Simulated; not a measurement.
# 1T-CaF2 monolayer in a perpendicular field

Wanted: the out-of-plane response of the 1T-CaF2 monolayer. A positive field points along +c.

Calculated with an electronic-structure code; plane-wave DFT, PBE-D3(BJ), built-in PAW (set soft_1); PAW set soft_1.

## (1) The structure

The cell holds 3 atoms: 2 F and 1 Ca. Its edges and angles: a = 3.580 Å, b = 3.580 Å, c = 34.638 Å, α = 90.0°, β = 90.0°, γ = 120.0°. Vacuum lies along c.

## (2) Relaxation

The starting cell is a guess, so the in-plane lattice and the atoms are relaxed first, with the slab cut off from its images along the normal.

File input.yaml:

```yaml
crystal:
  lattice:
    - [3.58, 0.0, 0.0]
    - [-1.79, 3.1003709455, 0.0]
    - [0.0, 0.0, 34.6379452315]
  atoms:
    - { symbol: F, position: [0.6666666667, 0.3333333333, 0.4734691937] }
    - { symbol: Ca, position: [0.0, 0.0, 0.5] }
    - { symbol: F, position: [0.3333333333, 0.6666666667, 0.5265308063] }
  periodic: [true, true, false]
kpoints:
  mp_grid: { grid: [12, 12, 1] }
hamiltonian:
  xc: pbe
  dispersion: d3bj
  pseudopotentials: { kind: paw, paw: { folder: soft_1 } }
scf:
  occupations: { method: fermi_dirac, width: 0.05 }
  convergence: { dr2_threshold: 1.0e-09 }
relax:
  f_tol: 0.004
  max_steps: 90
  cell: {}
output:
  write_potential: true
  write_density: true
  volumetric_format: npy
```

Command:

```
$ dft run input.yaml --threads 2 --pin off --max-ram 3072MiB --backend cpu --events-out ev --progress --plain --runs-dir out
```

Numbers of over 12 decimals in the logs are rounded to 6 here.

The program printed:

```text
Warning: relax.cell: scf.convergence.dr2_threshold = 1e-9 eV is looser than the 2.14076305923e-10 eV advised for a relaxation that steers and ends on the stress (1e-10 eV for each atom of the cell: 3, times the square of relax.cell.stress_2d_tol = 0.05 N/m over 11.8 Å (the atoms' height at the walk's start and 5 Å past either face), 4.224e-2 GPa, over a crystal's default 0.05). What an SCF threshold leaves in a stress goes as its square root, and in the free energy as the threshold itself, and one threshold admits the most on a small cell: [figures from the program's tests cut] Set scf.convergence.dr2_threshold to 2.14076305923e-10 eV or tighter. [rest of the remark cut]
Engine: dft, x86_64-unknown-linux-gnu
Pseudopotentials: kind: paw
Pseudopotential: F, paw, valence charge 7, recommended cutoff 420 eV (normal), soft_1/F.paw
Pseudopotential: Ca, paw, valence charge 10, recommended cutoff 420 eV (normal), soft_1/Ca.paw
Functional definition: PBE
  parameter kappa = 0.804
  parameter beta = 0.066725
  exchange = pbe_x(kappa = kappa, mu = beta*pi^2/3)
  correlation = pbe_c(beta = beta)
Crystal: 3 atoms, lattice volume = 384.458 Å³
Basis set: ecut = 420 eV, 7405 PW (Γ), exchange–correlation on 48×48×480 points (8 copies of the dense FFT grid, shifted against one another)
Bands: 16, of which v1, the nominal top of the filled ones, is band 12 counted from 1 (11 counted from 0)
Symmetry: 12 space group operations
Space group: P-3m1 (ITA 164), of the structure as read, at distance tolerance 7.3e-5 Å
k-points: 19 of 144
Non-local potential: F, projectors of the file, l = 0: 2, l = 1: 2, l = 2: 1
Non-local potential: Ca, projectors of the file, l = 0: 3, l = 1: 2, l = 2: 2
PAW form: soft (Blöchl's): semilocal exchange-correlation on the pseudo side does not see the compensation charge
PAW one-centre angular grid: F, 110 points (default); XC on 64 Gauss nodes
PAW one-centre angular grid: Ca, 110 points (default); XC on 64 Gauss nodes
Initial density: superposition of atomic densities (neutral atoms: chi_scale 0, normalization atom)
Initial wavefunctions: pseudopotential atomic-orbital guess
Functional: x = pbe(κ = 0.804, μ = 0.219515), c = pbe(β = 0.066725)
SCF iter   1: F=—  HF=-3441.460696 eV  |F-HF|=—  |Δ(HF+E_count)|=         —  Δρ=3.89e-2  dr2=5.92e0  ethr=3.10e-3  ⟨swp⟩=19.8  Hψ=3931  notcnv=0
preconditioner: auto → Resta (q_TF=auto, 1.718 Å⁻¹)  ε∞=1.2  [insulator: Δε(μ)=9.930 eV  Ē_g=19.533 eV  σ=0.050 eV  W_gap=1.00  n_scr=18 (ndim 8)  ℏωp=8.9 eV  f_vac=0.822  D(μ)=0.00/eV (n_scr^D=0)  ε∞_Penn≈1.2  vacuum switching on, ρ_ref=2.8e-2 e/Å³]
SCF iter   2: F=—  HF=-3439.916704 eV  |F-HF|=—  |Δ(HF+E_count)|=    1.54e0  Δρ=2.57e-2  dr2=1.16e0  ethr=3.10e-3  ⟨swp⟩=4.0  Hψ=952  notcnv=0
SCF iter   3: F=—  HF=-3439.630752 eV  |F-HF|=—  |Δ(HF+E_count)|=   2.86e-1  Δρ=5.11e-3  dr2=1.30e-1  ethr=3.10e-3  ⟨swp⟩=3.2  Hψ=714  notcnv=0
SCF iter   4: F=—  HF=-3439.615328 eV  |F-HF|=—  |Δ(HF+E_count)|=   1.54e-2  Δρ=1.42e-3  dr2=3.93e-3  ethr=5.43e-4  ⟨swp⟩=4.7  Hψ=770  notcnv=0  defer=1
SCF iter   5: F=—  HF=-3439.616094 eV  |F-HF|=—  |Δ(HF+E_count)|=   7.66e-4  Δρ=3.24e-4  dr2=2.44e-4  ethr=1.64e-5  ⟨swp⟩=3.6  Hψ=757  notcnv=0
SCF iter   6: F=—  HF=-3439.616173 eV  |F-HF|=—  |Δ(HF+E_count)|=   7.89e-5  Δρ=1.38e-4  dr2=5.89e-5  ethr=1.02e-6  ⟨swp⟩=3.0  Hψ=626  notcnv=0
SCF iter   7: F=—  HF=-3439.616129 eV  |F-HF|=—  |Δ(HF+E_count)|=   4.39e-5  Δρ=2.02e-5  dr2=1.23e-6  ethr=2.46e-7  ⟨swp⟩=2.6  Hψ=475  notcnv=0
SCF iter   8: F=—  HF=-3439.616171 eV  |F-HF|=—  |Δ(HF+E_count)|=   4.21e-5  Δρ=6.12e-6  dr2=1.15e-7  ethr=5.14e-9  ⟨swp⟩=2.4  Hψ=565  notcnv=0
SCF iter   9: F=-3439.616171 eV  HF=-3439.616171 eV  |F-HF|=1.85e-10  |Δ(HF+E_count)|=   3.07e-8  Δρ=2.68e-7  dr2=2.25e-10  ethr=4.17e-12  ⟨swp⟩=9.5  Hψ=2631  notcnv=0
SCF 1 converged in 9 iterations: F = -3439.616171 eV  dr2 = 2.25e-10
  greatest PAW one-centre occupation: 0.995 electrons in one spin orbital (limit 2), on the Ca atom at site 1 (counted from 0), in its partial waves of l = 0
relax step   1: F+E_penalty+E_count = -3439.61617106 eV  Δ(F+E_penalty+E_count) = +0.000e0 eV  max|allowed force component| = 3.077e-1 eV/Å  Δτ_max = 0.0000 Å  P = +1.061 N/m  Ω = 384.458 Å³  fix = [c, alpha, beta]  reactions: c +0.000 N/m  (9 SCF iters, accepted)
Crystal: 3 atoms, lattice volume = 383.954 Å³
Basis set: ecut = 420 eV, 7381 PW (Γ), exchange–correlation on 48×48×480 points (8 copies of the dense FFT grid, shifted against one another)
Initial density: handed on by an earlier stage of this run
Initial wavefunctions: those handed on with the density
iter 1 solved again at ethr=1.00e-4 eV; its pass at ethr=3.10e-3 eV (dr2=2.41e-2 eV) is discarded
SCF iter   1: F=—  HF=-3439.642633 eV  |F-HF|=—  |Δ(HF+E_count)|=         —  Δρ=1.82e-3  dr2=2.41e-2  ethr=1.00e-4  ⟨swp⟩=2.1  Hψ=2250  notcnv=0
preconditioner: auto → Resta (q_TF=auto, 1.719 Å⁻¹)  ε∞=1.3  [insulator: Δε(μ)=7.088 eV  Ē_g=17.676 eV  σ=0.050 eV  W_gap=1.00  n_scr=18 (ndim 8)  ℏωp=8.9 eV  f_vac=0.858  D(μ)=0.00/eV (n_scr^D=0)  ε∞_Penn≈1.3  vacuum switching on, ρ_ref=2.3e-2 e/Å³]
SCF iter   2: F=—  HF=-3439.631935 eV  |F-HF|=—  |Δ(HF+E_count)|=   1.07e-2  Δρ=5.60e-4  dr2=1.94e-3  ethr=1.00e-4  ⟨swp⟩=2.9  Hψ=582  notcnv=0
SCF iter   3: F=—  HF=-3439.631196 eV  |F-HF|=—  |Δ(HF+E_count)|=   7.39e-4  Δρ=1.69e-4  dr2=5.45e-5  ethr=8.09e-6  ⟨swp⟩=2.6  Hψ=560  notcnv=0
SCF iter   4: F=—  HF=-3439.631182 eV  |F-HF|=—  |Δ(HF+E_count)|=   1.33e-5  Δρ=1.04e-4  dr2=2.12e-5  ethr=2.27e-7  ⟨swp⟩=2.8  Hψ=616  notcnv=0
SCF iter   5: F=—  HF=-3439.631178 eV  |F-HF|=—  |Δ(HF+E_count)|=   4.79e-6  Δρ=1.21e-5  dr2=2.61e-7  ethr=8.85e-8  ⟨swp⟩=3.3  Hψ=576  notcnv=0
SCF iter   6: F=—  HF=-3439.631222 eV  |F-HF|=—  |Δ(HF+E_count)|=   4.42e-5  Δρ=2.90e-6  dr2=3.18e-8  ethr=1.09e-9  ⟨swp⟩=3.0  Hψ=613  notcnv=0
SCF iter   7: F=-3439.631222 eV  HF=-3439.631222 eV  |F-HF|=4.67e-10  |Δ(HF+E_count)|=   1.22e-8  Δρ=5.31e-7  dr2=6.35e-10  ethr=4.17e-12  ⟨swp⟩=9.3  Hψ=2620  notcnv=0
SCF 2 converged in 7 iterations: F = -3439.631222 eV  dr2 = 6.35e-10
relax step   2: F+E_penalty+E_count = -3439.63122185 eV  Δ(F+E_penalty+E_count) = -1.505e-2 eV  max|allowed force component| = 3.321e-2 eV/Å  Δτ_max = 0.0566 Å  P = +0.188 N/m  Ω = 383.954 Å³  energy of the carried Pulay correction = +1.016e-4 eV  fix = [c, alpha, beta]  reactions: c +0.000 N/m  (7 SCF iters, accepted)
Crystal: 3 atoms, lattice volume = 385.529 Å³
iter 1 solved again at ethr=2.19e-6 eV; its pass at ethr=3.10e-3 eV (dr2=5.25e-4 eV) is discarded
[...]
SCF iter   6: F=-3439.631662 eV  HF=-3439.631662 eV  |F-HF|=4.53e-10  |Δ(HF+E_count)|=   5.61e-9  Δρ=3.21e-7  dr2=1.24e-10  ethr=4.17e-12  ⟨swp⟩=10.4  Hψ=2174  notcnv=0
SCF 3 converged in 6 iterations: F = -3439.631662 eV  dr2 = 1.24e-10
relax step   3: F+E_penalty+E_count = -3439.63166231 eV  Δ(F+E_penalty+E_count) = -4.405e-4 eV  max|allowed force component| = 2.091e-3 eV/Å  Δτ_max = 0.0094 Å  P = +0.141 N/m  Ω = 385.529 Å³  energy of the carried Pulay correction = -2.156e-4 eV  fix = [c, alpha, beta]  reactions: c +0.000 N/m  (6 SCF iters, accepted)
[...]
relax step   4: F+E_penalty+E_count = -3439.63158052 eV  Δ(F+E_penalty+E_count) = +8.179e-5 eV  max|allowed force component| = 5.151e-3 eV/Å  Δτ_max = 0.0035 Å  P = +0.035 N/m  Ω = 386.855 Å³  energy of the carried Pulay correction = -4.815e-4 eV  fix = [c, alpha, beta]  reactions: c +0.000 N/m  (5 SCF iters, accepted)
[...]
relax step   5: F+E_penalty+E_count = -3439.63154327 eV  Δ(F+E_penalty+E_count) = +3.725e-5 eV  max|allowed force component| = 8.935e-5 eV/Å  Δτ_max = 0.0003 Å  P = +0.002 N/m  Ω = 387.088 Å³  energy of the carried Pulay correction = -5.281e-4 eV  fix = [c, alpha, beta]  reactions: c +0.000 N/m  (5 SCF iters, accepted)
Basis set: ecut = 420 eV, 7423 PW (Γ), exchange–correlation on 50×50×480 points (8 copies of the dense FFT grid, shifted against one another)
Initial wavefunctions: pseudopotential atomic-orbital guess (no wavefunctions were taken with the density)
iter 1 solved again at ethr=4.68e-6 eV; its pass at ethr=3.10e-3 eV (dr2=1.12e-3 eV) is discarded
SCF iter   1: F=—  HF=-3439.632034 eV  |F-HF|=—  |Δ(HF+E_count)|=         —  Δρ=1.79e-5  dr2=1.71e-7  ethr=4.68e-6  ⟨swp⟩=3.9  Hψ=4129  notcnv=0
eigensolver tolerance schedule: the retry pair's looser diagonalisation over-reported the residual by 6568.69 of it (diagonalisation noise at an unbounded share of the residual, at the tolerance the schedule requests for it); recorded, not acted on — ethr = c·dr2/N_el stays at c = 1.0e-1
preconditioner: auto → Resta (q_TF=auto, 1.716 Å⁻¹)  ε∞=1.3  [insulator: Δε(μ)=7.135 eV  Ē_g=17.703 eV  σ=0.050 eV  W_gap=1.00  n_scr=18 (ndim 8)  ℏωp=8.9 eV  f_vac=0.858  D(μ)=0.00/eV (n_scr^D=0)  ε∞_Penn≈1.3  vacuum switching on, ρ_ref=2.3e-2 e/Å³]
SCF iter   2: F=—  HF=-3439.632086 eV  |F-HF|=—  |Δ(HF+E_count)|=   5.23e-5  Δρ=7.63e-6  dr2=4.60e-8  ethr=7.12e-10  ⟨swp⟩=4.9  Hψ=1002  notcnv=0
SCF iter   3: F=—  HF=-3439.632093 eV  |F-HF|=—  |Δ(HF+E_count)|=   6.68e-6  Δρ=3.63e-6  dr2=1.10e-8  ethr=1.92e-10  ⟨swp⟩=2.3  Hψ=454  notcnv=0
iter 4 met the thresholds in force, and the SCF goes on: an eigenvalue changes by 4.87 meV, over its tolerance of 1.06 meV (output.eigenvalues, Limitations)
SCF iter   4: F=-3439.632095 eV  HF=-3439.632095 eV  |F-HF|=7.22e-8  |Δ(HF+E_count)|=   2.12e-6  Δρ=5.21e-7  dr2=4.48e-10  ethr=4.17e-12  ⟨swp⟩=22.0  Hψ=3271  notcnv=0
iter 5 met the thresholds in force, and the SCF goes on: an eigenvalue changes by 6.91 meV, over its tolerance of 1.00 meV (output.eigenvalues, Limitations)
SCF iter   5: F=-3439.632095 eV  HF=-3439.632095 eV  |F-HF|=1.96e-8  |Δ(HF+E_count)|=   5.28e-8  Δρ=1.08e-7  dr2=1.16e-11  ethr=1.87e-12  ⟨swp⟩=7.5  Hψ=1876  notcnv=0
Mixer restart at iter 5: flushing history
SCF iter   6: F=-3439.632095 eV  HF=-3439.632095 eV  |F-HF|=1.09e-11  |Δ(HF+E_count)|=   1.97e-8  Δρ=3.55e-8  dr2=2.64e-12  ethr=1.00e-12  ⟨swp⟩=7.1  Hψ=1677  notcnv=0
the search or the solves at the SCF's close seem to have found levels that the self-consistency loop had missed (the run counts 1). By its estimate they hold under 1e-12 electrons; where the run keeps them, the occupations were computed again with them
SCF 6 converged in 6 iterations: F = -3439.632095 eV  dr2 = 2.64e-12
relax step   6: F+E_penalty+E_count = -3439.63209471 eV  Δ(F+E_penalty+E_count) = -5.514e-4 eV  max|allowed force component| = 6.419e-5 eV/Å  Δτ_max = 0.0000 Å  P = +0.017 N/m  Ω = 387.088 Å³  fix = [c, alpha, beta]  reactions: c +0.000 N/m  stress off target by 1.68e-2 N/m on what of the cell is left free  SCF on the basis re-selected at this cell (its energy is not comparable with the rows above)  (6 SCF iters)
basis re-selected at this cell: Δ(F+E_penalty+E_count) = -5.514e-4 eV, ΔP = +0.015 N/m vs the last step (what re-selecting the basis moved, of the pressure what is left beyond the Pulay correction that the steps carried, after the strain that the cell walked since its last selection, with what the two solves' SCF thresholds leave and, on support functions, any second-order correction that the steps lacked; it is no measure of the basis error at this ecutwfc). The dense FFT grid was sized anew with the basis: this SCF ran on 25×25×240 points, the steps before it on 24×24×240, so part of this shift can come from that change (see relax.cell in the input reference). [rest of the remark cut]
WARN: The output density's exchange-correlation potential varies sharply where the density is thin. Do not read a vacuum level from v_tot or v_xc, or from such a field of the output density. On a cell that repeats whose density bears no net charge and no dipole along the vacuum's axis use v_es (v_loc + v_h of the components); under efield.dipole_correction with no amplitude use v_es + v_field, which holds any externa [...]
SCF converged after 6 iterations
an eigenvalue changed by more than its tolerance at an iteration that met the thresholds in force, so the SCF went on 2 times, its first undamped step at iteration 5: the last check found none over its tolerance
Free energy (F): -3439.632095 eV
Harris-Foulkes:  -3439.632095 eV  (|F-HF|=1.09e-11)
Internal energy: -3439.632095 eV  (E = F + TS)
E sigma→0 (E₀):  -3439.632095 eV
Fermi energy:    -5.187708 eV
--- Per-component energies (eV) ---
  E_band       = -470.154296
  E_kinetic    = 651.096262
  E_local      = -37696.620793  (includes V_loc(G=0)·N_el)
  E_nonlocal   = 264.228787
  E_hartree    = 18443.762963
  E_xc         = -283.656961
  E_vxc        = -358.497852  (∫ρ·V_xc dr)
  E_paw        = -1275.246108  (= ΣΔE_a)
  E_vpaw       = -217.887922  (= ΣTr[D̂ρ^β])
  E_aug_tail   = 0.001381  (compensation charges beyond the density's cutoff)
  E_ewald      = 16457.020721
  E_disp       = -0.218345  (pairwise vdW)
  E_smearing   = -0.000000  (= −TS)
  E_closure    = -0.000000  (closes the sum)
  Σ components = -3439.632095   (vs F -3439.632095, Δ=0.00e0)
--- Forces (eV/Å), atoms counted from 1 ---
  atom   1  F     -0.00000000    -0.00000000     0.00006419
  atom   2  Ca     0.00000000    -0.00000000     0.00000000
  atom   3  F      0.00000000     0.00000000    -0.00006419
  max |Σ_I F_I| component: 4.63e-18 eV/Å
--- 2D stress c σ (N/m, compression-positive) ---
        0.016781       0.000000       0.000000
        0.000000       0.016781       0.000000
        0.000000       0.000000       0.000000
  P = ½ c Tr σ = 0.0168 N/m
--- Band table (eV; the first three rows and the last of 19) ---
  k-point 0: bands = [... 8 lower, -10.0039, -9.0279, -9.0160, -9.0160, -1.7120 (-1.7120°), -0.6789 (-0.6789°), 0.1178, 0.2034]
  k-point 1: bands = [... 8 lower, -9.9921, -9.0758, -9.0372, -8.9960, -1.5730 (-1.5730°), -0.6017 (-0.6017°), 0.2264, 0.3003]
  k-point 2: bands = [... 8 lower, -9.9763, -9.2024, -9.0962, -8.9259, -1.1949 (-1.1949°), -0.3858 (-0.3858°), 0.3559, 0.5476]
  k-point 18: bands = [... 8 lower, -9.9121, -9.1478, -9.1171, -9.1171, 0.1865, 0.4547, 0.4547, 1.9619]
  ° read free of the cell's end (the report's vacuum.weakly_bound_levels)
--- Relaxed structure (5 steps of the walk, 5 accepted, 1 SCFs on fresh bases) ---
  F+E_penalty+E_count = -3439.63209471 eV   max|allowed force component| = 6.419e-5 eV/Å   (the final SCF, on the basis selected at the relaxed cell)
  cell:  # Å, volume = 387.0878 Å³
    - [3.592223, 0.0, 0]
    - [-1.796112, 3.110957, 0]
    - [0, 0, 34.6379452315]
  atoms:
    - { symbol: F, position: [0.666667, 0.333333, 0.472198] }
    - { symbol: Ca, position: [0, 0, 0.500000] }
    - { symbol: F, position: [0.333333, 0.666667, 0.527802] }
```

Elapsed: 22 s, on 2 threads of Intel Xeon Platinum 8259CL at 2.50GHz (Skylake/Cascade Lake), shared host; peak memory 0.81 GiB.

Relaxation path:

```
step  energy less that of the first step (eV)  largest force component (eV/Å)  volume (Å³)
   1                                   0.0000                          0.3077       384.46
   2                                  -0.0151                          0.0332       383.95
   3                                  -0.0155                          0.0021       385.53
   4                                  -0.0154                          0.0052       386.85
   5                                  -0.0154                          0.0001       387.09
  6*                                  -0.0159                          0.0001       387.09
```

Relaxation steps marked * repeat the geometry before them on a plane-wave basis chosen anew for their cell, so energy and pressure can jump there.

Forces are held to the 12 operations that the run works with; a distortion that breaks them can't arise in this run.

```
cell as run  before  after  change
      a (Å)   3.580  3.592  +0.3 %
      b (Å)   3.580  3.592  +0.3 %
```

The atoms that moved most (Å, along periodic axes as changes of fractional coordinates times the final cell, across vacuum about the mean position):

```
atom     dx     dy      dz  length
  F3  0.000  0.000   0.044   0.044
  F1  0.000  0.000  -0.044   0.044
```

Final coordinates:

```xyz
3
Lattice="3.5922 0.0000 0.0000 -1.7961 3.1110 0.0000 0.0000 0.0000 34.6379" Properties=species:S:1:pos:R:3
F     1.7961    1.0370   16.3560
Ca    0.0000    0.0000   17.3190
F     0.0000    2.0740   18.2820
```

Numbers from this step:

```yaml
gap_on_the_k_mesh: 7.134 eV
```

The lattice constant a goes from 3.580 to 3.592 Å.

(Part 1 of 2 ends here.)

[Logs are printed without paths, hosts, clocks, repeated set-up lines and the standing remarks that a program may print on its own settings, such as how far it seeks lower states.]

[Hosts, paths, dates, database ids (printed as entryN), source tags and the programs' standing remarks are cut or masked in the printed files.]

[Maps of the electrostatic potential energy from the program leave out the sawtooth potential of an applied field or a dipole correction, so their vacuum need not be flat; planar profiles and work functions include it.]
